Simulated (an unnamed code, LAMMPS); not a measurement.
# A ladder of settings on ionic liquid MMIM+ FSI- with water at 350 K (131 atoms), part 3 of 4

Aim: see how far forces, energy, pressure and gap of ionic liquid MMIM+ FSI- with water at 350 K (131 atoms) move when the settings change, and what each change costs. A setting counts as converged where the r.m.s. difference of forces stays under 1 % of the r.m.s. force.

unnamed code; Kohn-Sham DFT, PBE+D4, PAW (set soft_2), plane waves.

The cell: 25 C, 15 N, 49 H, 10 S, 22 O and 10 F. The network of contacts between molecules at the start is that of the classical potential that made the cell. The density was typed from a rule of thumb and may lie off the real one at this temperature. Only the Γ point is sampled, in a cell whose shortest periodic width is 12 Å.

So far. Step 5 (JTH PAW set (1500 eV)): Forces differ from the reference by 49 meV/Å r.m.s., 4.4 % of their size; the pressure by -0.12 GPa. It took 1.9 min and 13 cycles; the reference's time can't be set against it, since the two runs asked for unlike analyses. Step 6 (Support functions high): Forces differ from the reference by 4.8 meV/Å r.m.s., 0.44 % of their size, within a tolerance of 1 %; the energy by -4.7 meV/atom and the pressure by -0.025 GPa.

### Step 7. Charge -1 (smearing 0.025 eV, spin polarised)

One electron is added with the atoms held, which probes the frontier levels; spin is allowed. Besides, the occupations change to fermi-dirac smearing of 0.025 eV.

This step: Kohn-Sham DFT, PBE+D4, PAW (set soft_2), plane waves (unnamed code).

input.yaml reads:

```yaml
crystal:
  lattice:
    - [11.68592, 0.0, 0.0]
    - [0.0, 11.68592, 0.0]
    - [0.0, 0.0, 11.68592]
  atoms:
    [... the 131 atom lines of step 3 ...]
total_charge: -1
kpoints:
  mp_grid: { grid: [1, 1, 1] }
hamiltonian:
  xc: pbe
  dispersion: d4
scf:
  occupations: { method: fermi_dirac, width: 0.025 }
  lower_state_search: "off"
output:
  forces: true
  stress: true
  populations: intrinsic
  dos:
    method: { smearing: { sigma: 0.08 } }
    de: 0.1
    projected: { site_lists: { C: [C], F: [F], H: [H], "N": ["N"], O: [O] } }
  eigenvalues: true
  write_density: true
  write_potential: true
  volumetric_format: npy
magnetization:
  spin_polarized: true
```

Started as:

```console
> dft run input.yaml --threads 8 --pin off --max-ram 15872MiB --backend cpu --events-out ev --progress --plain --runs-dir out
```

Numbers of over 12 decimals in the logs are rounded to 6 here.

Output:

```text
[...]
Crystal: 131 atoms, lattice volume = 1595.838 Å³
Basis set: ecut = 420 eV, 31343 PW (Γ), exchange–correlation on 160×160×160 points (8 copies of the dense FFT grid, shifted against one another)
Bands: 375, of which v1, the nominal top of the filled ones, is band 244 counted from 1 (243 counted from 0)
Symmetry: 1 space group operations
[...]
k-points: 1
[...]
SCF iter   1: F=—  HF=-42492.342443 eV  |F-HF|=—  |Δ(HF+E_count)|=         —  Δρ=8.42e-2 (↑8.42e-2 ↓8.42e-2)  dr2=6.61e2  dr2_m=0.00e0  M=0.000 μB ∫|m|=0.000 μB  β_m=0.30  ethr=3.10e-3  ⟨swp⟩=5.0  Hψ=1546  notcnv=0  defer=102
[...]
spin=Collinear: Resta preconditioning applied to the charge; magnetization (m = ρ↑ − ρ↓) channel mixes plain (no charge-response kernel on spin).
SCF iter   2: F=—  HF=-42413.548581 eV  |F-HF|=—  |Δ(HF+E_count)|=    7.88e1  Δρ=4.23e-2 (↑4.23e-2 ↓4.23e-2)  dr2=9.91e1  dr2_m=0.00e0  M=0.000 μB ∫|m|=0.000 μB  β_m=0.32  ethr=3.10e-3  ⟨swp⟩=12.0  Hψ=1325  notcnv=0  defer=120
SCF iter   3: F=—  HF=-42391.631818 eV  |F-HF|=—  |Δ(HF+E_count)|=    2.19e1  Δρ=2.41e-2 (↑2.41e-2 ↓2.41e-2)  dr2=3.40e1  dr2_m=0.00e0  M=0.000 μB ∫|m|=0.000 μB  β_m=0.48  ethr=3.10e-3  ⟨swp⟩=4.0  Hψ=688  notcnv=0  defer=121
[...]
SCF iter  27: F=-42380.786939 eV  HF=-42380.786939 eV  |F-HF|=5.08e-9  |Δ(HF+E_count)|=  1.82e-10  Δρ=4.34e-7 (↑4.34e-7 ↓2.50e-7)  dr2=8.33e-9  dr2_m=9.97e-10  M=0.989 μB ∫|m|=1.100 μB  β_m=0.44  ethr=7.82e-12  ⟨swp⟩=5.0  Hψ=3514  notcnv=0
SCF iter  28: F=-42380.786939 eV  HF=-42380.786939 eV  |F-HF|=1.51e-9  |Δ(HF+E_count)|=  7.64e-10  Δρ=2.39e-7 (↑2.39e-7 ↓1.30e-7)  dr2=2.51e-9  dr2_m=2.86e-10  M=0.989 μB ∫|m|=1.100 μB  ethr=1.71e-12  ⟨swp⟩=6.0  Hψ=3074  notcnv=0
SCF 1 converged in 28 iterations: F = -42380.786939 eV  dr2 = 2.51e-9
[...]
SCF converged after 28 iterations
Magnetization: 0.9889 μB (243.9944 up, 243.0056 down)
Absolute magnetization: 1.1012 μB (∫|ρ↑−ρ↓|, with the PAW one-centre terms)
[...]
Per-site moments (μB) at R_I (Å): [(5.5531183805247356e-5, 0.434245), (0.00531825, 0.555575), (-1.6304788010991534e-5, 0.445194), (-1.1796416461883036e-5, 0.445309), (0.00568669, 0.536767), [...]
Free energy (F): -42380.786939 eV
[...]
Internal energy: -42380.747874 eV  (E = F + TS)
E sigma→0 (E₀):  -42380.767407 eV
Entropy (-TS):   -0.039065 eV (-0.298 meV/atom)
Fermi energy:    4.271020 eV
[...]
Σ components = -42380.786939   (vs F -42380.786939, Δ=0.00e0)
--- Forces (eV/Å), atoms counted from 1 ---
  atom   1  C      1.46053199    -1.83852327     0.93166630
  atom   2  N     -0.35582505     0.86525122    -0.71667010
  atom   3  C     -1.42781741     0.81897491     0.96939738
  atom   4  C      0.16845929    -0.57453801    -1.02828146
[...]
atom 131  H     -1.36845917    -0.53455113     0.79042323
  max |Σ_I F_I| component: 1.73e-5 eV/Å
--- Stress (GPa, compression-positive) ---
        1.036778       0.096609       0.185366
        0.096609       2.109541      -1.409263
        0.185366      -1.409263       2.381484
  P = ⅓ Tr σ = 1.8426 GPa (18.426 kbar)
--- Band table (eV) ---
[...]
--- intrinsic populations: 131 sites ---
  site symbol       q [e]    m [muB]
     0      C      4.4412     0.0003
     1      N      4.9875     0.0096
     2      C      4.1208     0.0008
[...]
130      H      0.6328     0.0002
  spilling = 0.000000 (of n_electrons = 487.000000)
```

The job ended after 42 s (8 threads of Intel Xeon Platinum 8259CL at 2.50GHz (Skylake/Cascade Lake), shared host; peak memory 3.5 GiB).

The program notes that spin was on with no starting moments.

Keys that differ from the reference: magnetization.spin_polarized = true, scf.lower_state_search = "off", scf.occupations.method = "fermi_dirac", scf.occupations.width = 0.025 and total_charge = -1.

Forces differ from the reference by 171 meV/Å r.m.s., 16 % of their size. It took 2.3 times the reference's time (shared host, so rough). The charged cell sits on a uniform background, and 3 levels, counted over both spins, are partly filled, with a moment of 0.99 μB; smearing, self-interaction or a start without moments can each leave the charge so.

Read from the output:

```yaml
free_energy: -42380.7869 eV
free_energy_per_atom: -323.5175 eV/atom
scf_cycles: 28
pressure: 1.843 GPa
r_m_s_force_component: 1.096 eV/Å
longest_force: 5.942 eV/Å
fermi_energy: 4.271 eV
levels_partly_filled_by_over_2_per_cent: 3
total_moment: 0.9889 μB
absolute_moment: 1.101 μB
```

Length of the force by element and coordination:

```csv
element,coordination,atoms,mean length of the force (eV/Å),spread,least,most
C,all,25,1.79,0.849,0.519,4.21
C,3,15,1.50,0.678,0.519,3.32
C,4,10,2.22,0.900,0.946,4.21
F,all,10,1.48,0.704,0.819,3.32
H,all,49,1.08,0.586,0.278,3.15
N,all,15,1.85,0.983,0.641,4.39
N,2,5,1.73,1.41,0.641,4.39
N,3,10,1.91,0.667,1.15,2.95
O,all,22,1.31,0.787,0.245,3.88
O,1,20,1.40,0.765,0.313,3.88
O,2,2,0.382,0.137,0.245,0.519
S,all,10,3.80,1.07,1.84,5.94
```

Intrinsic-atomic-orbital charges by element and coordination:

```
element  coordination  atoms  mean charge (e)  spread    least     most
      C           all     25           -0.235   0.168   -0.456  -0.0059
      C             3     15           -0.102  0.0522   -0.183  -0.0059
      C             4     10           -0.434  0.0151   -0.456   -0.407
      F           all     10           -0.495  0.0082   -0.506   -0.479
      H           all     49            0.226  0.0456    0.179    0.381
      N           all     15           -0.350   0.482    -1.05    0.021
      N             2      5            -1.03  0.0159    -1.05    -1.01
      N             3     10          -0.0099   0.019  -0.0435    0.021
      O           all     22           -0.879  0.0228   -0.922   -0.830
      O             1     20           -0.882  0.0198   -0.922   -0.855
      O             2      2           -0.839  0.0089   -0.848   -0.830
      S           all     10             2.33  0.0339     2.27     2.39
```

States in the cell by windows of 1 eV, zero at the Fermi level; the larger projections on atomic orbitals stand beside the total:

```
from (eV)  to (eV)  total up  total down   O p   C p  H s  N p   F p
      -14      -13       9.3         9.5   0.6   4.3  2.1  1.4   3.8
      -13      -12       9.2         9.0   0.9   3.7  2.2  2.1   4.2
      -12      -11       8.5         8.4   4.9   1.3  0.9  1.4   2.4
      -11      -10      25.4        25.4  10.5  10.3  4.2  7.7   8.5
      -10       -9      25.7        25.9   4.9  18.9  8.3  7.5   7.9
       -9       -8      24.2        24.1  10.8   9.5  4.9  3.6  15.8
       -8       -7      20.3        20.4  15.8   9.0  4.3  4.2   4.4
       -7       -6      15.2        15.2  20.1   0.4  0.2  4.6   2.9
       -6       -5      20.1        20.0  24.9   3.0  1.6  7.2   1.9
       -5       -4      11.4        11.5   9.8   8.5  0.2  3.7   0.3
       -4       -3       1.0         1.0   1.7   0.3  0.0  0.0   0.0
       -3       -1       0.0         0.0   0.0   0.0  0.0  0.0   0.0
       -1        0       0.6         0.0   0.0   0.3  0.0  0.2   0.0
        0        1      13.4        13.6   2.1  10.2  1.6  4.3   0.9
        1        2      11.2        11.7   2.8   3.0  2.2  1.5   1.0
        2        3      15.9        15.8   2.4   3.4  5.5  1.5   0.7
        3        4      18.2        18.1   1.8   4.9  6.3  1.4   0.5
        4        5      24.2        24.1   2.8   5.4  7.4  2.1   0.6
```

The curve was stored every 0.10 eV, coarse against its broadening of 0.08 eV, so these counts are rough.

Between -26 and -14 eV lie 114 more states.

The stored curve holds about 455 of the 487 electrons; the rest, give or take the few that broadening carries across the Fermi level, lie in deeper levels below its range.

Not all projections were asked for or kept, so they needn't add up to the total.

The levels nearest the highest filled one (over half full), pooled over k-points and spins:

```
level less the highest filled one (eV)  occupation
                                 -4.54           1
                                 -4.14           1
                                 -4.13           1
                                 -3.76           1
                                 -3.76           1
                                     0       0.591
                                0.0234       0.362
                                0.0915       0.036
                                 0.136       0.006
                                 0.142       0.005
                                 0.196       0.001
                                 0.218           0
```

Spin density in the bc plane at fractional x = 0.181, with atoms of H and C and N and O and F and S within 0.2 Å of it.

Ten even steps from '0' (-0.005 e/Å³) to '9' (0.077 e/Å³), each cell a mean:
```
011100000000000000000000000000000
000000000000000000000000000000000
000000000000000000000000000000000
000000000000000000000000000000000
000000000000000000000000000000000
000000000000000000000000000000000
000000000000000000001000000000000
000000000000000000033100000000000
000000000000011000146100000000000
000000000000000000012100000000000
000000000000000000012110000000000
000000000000000131169621000000000
000000000000001473035421000000000
000000000000001221011111000000000
000000000000000000000000000000000
000000000000000000000000000000000
000000000000000000000000000000000
000000000000000000000000000000000
000000000000000000000000000000000
000000000000000000000000000000000
000000000000000000000000000000000
000000000000000000000000000000000
000000000000000000000000000000000
011100000000000000000000000000000
```
Columns run along b (11.7 Å), rows up along c (11.7 Å). Atoms in or near the plane, at fractional coordinates: H at (0.94, 0.11), C at (0.43, 0.58), N at (0.61, 0.63), H at (0.34, 0.55), O at (0.46, 0.14), F at (0.56, 0.96), S at (0.98, 0.41), O at (0.91, 0.31), F at (0.89, 0.51).

Electrostatic potential energy in the bc plane at fractional x = 0.181, with atoms of H and C and N and O and F and S within 0.2 Å of it. With pseudopotentials it is smooth inside the atoms' cores, unlike the true potential.

Values in eV, 13 rows by 16 columns, each cell a mean:
```
  5   6   6   6   5 -19 -15  -6 -30 -28   5   6   5   5   5   5
  6   6   6   6   6   6   6   5   2   2   5   5   6   6   6   6
  6   6   6   6   6   6   6   5   5   5  -2  -5   4   5   6   6
  6   5   5   6   6   6   5   0  -4   0  -9 -31 -10   2   5   6
  6 -21 -18   6   6   4  -5 -17 -22 -36 -26  -9  -7   2   5   6
  4   0   2   6   3 -16 -32 -31  -6 -18  -8   4   5  -1 -13   2
 -9   2   5   6   4  -1  -2 -15 -11  -5   1   5   6  -9 -35 -19
-34  -2   6   6   6   4   3   2   3   5   5   6   6   5  -8 -37
-10   3   6   7   6   5   5   5   5   5   6   6   7   3 -28 -28
  5   6   6  -5  -1   6   6   6   6   6   6   7   7   5 -14  -4
  5   6   4 -24 -18  -4  -1 -19   1   7   7   7   6   6   5   4
  4   5   6   6   4   3  -7 -33  -6   5   6   6   5   3  -3 -12
  5   5   6   7   6  -8 -16 -34 -18  -2   5   5   2   3   3   4
```
Columns run along b (11.7 Å; values clipped at the 3rd and 97th percentile), rows up along c (11.7 Å). Atoms in or near the plane, at fractional coordinates: H at (0.94, 0.11), C at (0.43, 0.58), N at (0.61, 0.63), H at (0.34, 0.55), O at (0.46, 0.14), F at (0.56, 0.96), S at (0.98, 0.41), O at (0.91, 0.31), F at (0.89, 0.51).

### Step 8. Cutoff 250 eV

A lower cutoff means fewer plane waves; the question is what that does to the forces. It goes from 420 to 250 eV.

input.yaml, the sections that differ from step 7:

```yaml
scf:
  occupations: { method: fixed }
output:
  forces: true
  stress: true
  populations: true
  dos:
    method: { smearing: { sigma: 0.08 } }
    de: 0.1
    projected: { site_lists: { C: [C], F: [F], H: [H], "N": ["N"], O: [O] } }
  eigenvalues: true
basis:
  ecutwfc: "250 eV"
# crystal, kpoints, hamiltonian: as in step 7
# total_charge: removed
# magnetization: removed
```

Output:

```text
Warning: basis.ecutwfc = 250 eV is below the records' recommended 420 eV, and the density's cutoff is lower with it unless basis.ecutrho_ratio is high enough to keep the records' density cutoff: compare with a run at a higher cutoff
[...]
Crystal: 131 atoms, lattice volume = 1595.838 Å³
Basis set: ecut = 250 eV, 14243 PW (Γ), exchange–correlation on 128×128×128 points (8 copies of the dense FFT grid, shifted against one another)
Bands: 374, of which v1, the nominal top of the filled ones, is band 243 counted from 1 (242 counted from 0)
Symmetry: 1 space group operations
[...]
k-points: 1
[...]
SCF iter   1: F=—  HF=-42277.931467 eV  |F-HF|=—  |Δ(HF+E_count)|=         —  Δρ=4.48e-2  dr2=1.01e1  ethr=1.77e-3  ⟨swp⟩=4.0  Hψ=1417  notcnv=0  defer=128
[...]
SCF iter  12: F=-42275.148027 eV  HF=-42275.148027 eV  |F-HF|=7.22e-9  |Δ(HF+E_count)|=   2.05e-8  Δρ=1.12e-6  dr2=1.65e-8  ethr=2.06e-11  ⟨swp⟩=4.0  Hψ=983  notcnv=0
SCF 1 converged in 12 iterations: F = -42275.148027 eV  dr2 = 1.65e-8
[...]
SCF converged after 12 iterations
Free energy (F): -42275.148027 eV
[...]
Internal energy: -42275.148027 eV  (E = F + TS)
E sigma→0 (E₀):  -42275.148027 eV
Fermi energy:    0.712006 eV
[...]
--- Forces (eV/Å), atoms counted from 1 ---
  atom   1  C      1.44436201    -1.79558516     0.06673674
  atom   2  N     -0.55708013     0.91540524    -0.57302583
  atom   3  C     -0.76337463     0.52574139     0.93367153
  atom   4  C      0.55073008    -0.60137563    -0.38222392
  atom   5  N      1.59998271    -1.33098377     1.48317763
  atom   6  C     -1.67053565     1.78454354     1.32216536
  atom   7  C      0.51698754    -0.24907136    -1.12751524
  atom   8  H     -0.17057793     1.25752795    -0.57201579
  atom   9  H     -0.84319066    -0.71571880    -0.85516905
  atom  10  H     -0.13806264     0.43041869    -0.35982086
  atom  11  H      0.28632221    -0.08545107     0.17675041
  atom  12  H      0.05670193     0.36893655     0.26358326
  atom  13  H      0.29162516    -1.19641178     0.32196547
  atom  14  H      0.46879660     0.50153434     0.50811397
[...]
atom 130  H      1.40283710     0.92687105    -0.19377733
  atom 131  H     -1.55101797    -0.57039527     0.94264743
  max |Σ_I F_I| component: 2.48e-4 eV/Å
--- Stress (GPa, compression-positive) ---
        3.200731       0.282745      -0.042385
        0.282745       4.626085      -1.264997
       -0.042386      -1.264997       5.158128
  P = ⅓ Tr σ = 4.3283 GPa (43.283 kbar)
--- Band table (eV) ---
[...]
--- Löwdin populations: 131 sites ---
  site symbol       q [e]
     0      C      4.3501
     1      N      4.9344
     2      C      4.0540
[...]
130      H      0.6125
  spilling = 0.017258 (of n_electrons = 486.000000)
```

Wall time 8.1 s (8 threads); peak memory 1.2 GiB; 55 s of CPU time.

The program notes that the cutoff lies under the one recommended for these potentials.

Forces differ from the reference by 318 meV/Å r.m.s., 29 % of their size, far over a tolerance of 1 %; the energy by +837 meV/atom, the pressure by +2.7 GPa and the gap by +0.066 eV. The setting is coarser than the default on purpose.

### Step 9. Functional revPBE+D4

This functional strengthens the gradient correction of exchange, which tends to weaken binding against PBE. Besides, the parameters of the dispersion term change with the functional.

This step: Kohn-Sham DFT, revPBE+D4, PAW (set soft_2), plane waves (unnamed code).

input.yaml, the sections that differ from step 8:

```yaml
hamiltonian:
  xc: revpbe
  dispersion: d4
output:
  forces: true
  stress: true
  populations: true
  dos:
    method: { smearing: { sigma: 0.15 } }
    de: 0.1
    projected: { site_lists: { C: [C], F: [F], H: [H], "N": ["N"], O: [O] } }
  eigenvalues: true
# crystal, kpoints, scf: as in step 8
# basis: removed
```

Output:

```text
[...]
Crystal: 131 atoms, lattice volume = 1595.838 Å³
Basis set: ecut = 420 eV, 31343 PW (Γ), exchange–correlation on 160×160×160 points (8 copies of the dense FFT grid, shifted against one another)
Bands: 374, of which v1, the nominal top of the filled ones, is band 243 counted from 1 (242 counted from 0)
Symmetry: 1 space group operations
[...]
k-points: 1
[...]
SCF iter   1: F=—  HF=-42510.457596 eV  |F-HF|=—  |Δ(HF+E_count)|=         —  Δρ=6.67e-3  dr2=8.09e-1  ethr=1.77e-3  ⟨swp⟩=4.0  Hψ=1432  notcnv=0  defer=126
[...]
SCF iter  10: F=—  HF=-42510.269491 eV  |F-HF|=—  |Δ(HF+E_count)|=   2.59e-7  Δρ=3.30e-6  dr2=1.73e-7  ethr=1.38e-10  ⟨swp⟩=2.0  Hψ=487  notcnv=0  defer=126
SCF iter  11: F=-42510.269491 eV  HF=-42510.269491 eV  |F-HF|=1.01e-8  |Δ(HF+E_count)|=   6.40e-9  Δρ=1.10e-6  dr2=1.93e-8  ethr=2.06e-11  ⟨swp⟩=16.0  Hψ=2434  notcnv=0
SCF 1 converged in 11 iterations: F = -42510.269491 eV  dr2 = 1.93e-8
[...]
SCF converged after 11 iterations
Free energy (F): -42510.269491 eV
[...]
Internal energy: -42510.269491 eV  (E = F + TS)
E sigma→0 (E₀):  -42510.269491 eV
Fermi energy:    0.805634 eV
[...]
Σ components = -42510.269491   (vs F -42510.269491, Δ=0.00e0)
--- Forces (eV/Å), atoms counted from 1 ---
  atom   1  C      1.48868838    -1.86832561     0.71025372
  atom   2  N     -0.51508557     0.96199718    -0.64534635
  atom   3  C     -1.27190871     0.76721455     0.93121826
  atom   4  C      0.22032550    -0.59713819    -0.84519536
[...]
atom 131  H     -1.43297547    -0.55465486     0.85002190
  max |Σ_I F_I| component: 5.78e-5 eV/Å
--- Stress (GPa, compression-positive) ---
        1.220536       0.032458       0.199921
        0.032458       2.279418      -1.404672
        0.199921      -1.404672       2.575459
  P = ⅓ Tr σ = 2.0251 GPa (20.251 kbar)
--- Band table (eV) ---
[...]
--- Löwdin populations: 131 sites ---
  site symbol       q [e]
     0      C      4.3399
     1      N      4.9287
     2      C      4.0514
[...]
130      H      0.6234
  spilling = 0.018251 (of n_electrons = 486.000000)
```

Run time: 13 s. Hardware: 8 threads; peak memory 2.1 GiB.

Forces differ from the reference by 71 meV/Å r.m.s., 6.5 % of their size; the pressure by +0.41 GPa.

### Step 10. A run with a doubtful setting

A doubtful change is made on purpose, to see how the program answers.

This step: Kohn-Sham DFT, PBE+D4, PAW (set soft_2), localised support functions (low) (unnamed code).

input.yaml, the sections that differ from step 9:

```yaml
hamiltonian:
  xc: pbe
  dispersion: d4
scf:
  occupations: { method: tetrahedron }
  eigensolver: { kind: { support_functions: { accuracy: low } } }
  max_iter: 75
output:
  forces: true
# crystal, kpoints: as in step 9
```

Output:

```text
Error: scf.eigensolver.kind.support_functions with scf.occupations.method: tetrahedron|tetrahedron_uncorrected — tetrahedra are not implemented on support functions; set another scf.occupations.method, or use scf.eigensolver.kind: auto
```

The job ended after 0.03 s (8 threads; peak memory 0.045 GiB).

The run ended with an error.

The program's message: “Error: scf.eigensolver.kind.support_functions with scf.occupations.method: tetrahedron|tetrahedron_uncorrected — tetrahedra are not implemented on support functions; set another scf.occupations.method …”

The fault in the input: tetrahedra on support functions (support_functions.accuracy = "low" and scf.occupations.method = "tetrahedron"). The fix is to go back to the occupations of the reference.

(Part 3 of 4 ends here.)

[Logs are printed without paths, hosts, clocks, repeated set-up lines and the standing remarks that a program may print on its own settings, such as how far it seeks lower states.]

[Hosts, paths, dates, database ids (printed as entryN), source tags and the programs' standing remarks are cut or masked in the printed files.]
